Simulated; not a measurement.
Records of electronic-structure calculations.

How much does Ag in Al(100), 2x2 scatter?. The cell holds 48 atoms: 47 Al and 1 Ag. Cell: a = 5.725 Å, b = 5.725 Å, c = 24.288 Å, α = 90.0°, β = 90.0°, γ = 90.0°. It derives from Al. Regions: lead, 24 atoms (24 Al); scattering region, 24 atoms (23 Al and 1 Ag). The structure is stacked along c, and the current runs across the ab planes. The calculation used plane-wave DFT, PBE, PAW files; relaxation with the lead's layers held; PAW set soft_1 (and 2 further levels or steps), with cutoff 420 eV, 4×4×1 k-mesh, Fermi-Dirac occupations, smearing width 0.1 eV, face Al(100), defect Ag, site substitutional, lateral cell 2x2, PAW set soft 1 in one of its runs. The share of channels that pass, rigid is 0.867 and the area resistance, rigid is 0.105 fΩ m². The resistivity per at.% from the area resistance, times 3/4, rigid is 1.55 µΩ cm. The share of channels that pass, relaxed is 0.866. The area resistance, relaxed is 0.106 fΩ m² and the resistivity per at.% from the area resistance, times 3/4, relaxed is 1.57 µΩ cm. It took 3 runs, 13 min in all on 4 threads of Arm Neoverse N1, shared host (the runs of this entry). The plane of defects adds 0.11 fΩ m². Scaled to one atomic per cent that is 2.1 µΩ cm as it stands and 1.6 with the factor 3/4 for isotropic scattering on a spherical Fermi surface. These are rough estimates of the dilute value, not bounds. One Ag in each 2x2 cell reflects 13 % of the lead's channels. The program's warnings: symmetry narrowed by constraints.

[Hosts, paths, dates, database ids (printed as entryN), source tags and the programs' standing remarks are cut or masked in the printed files.]
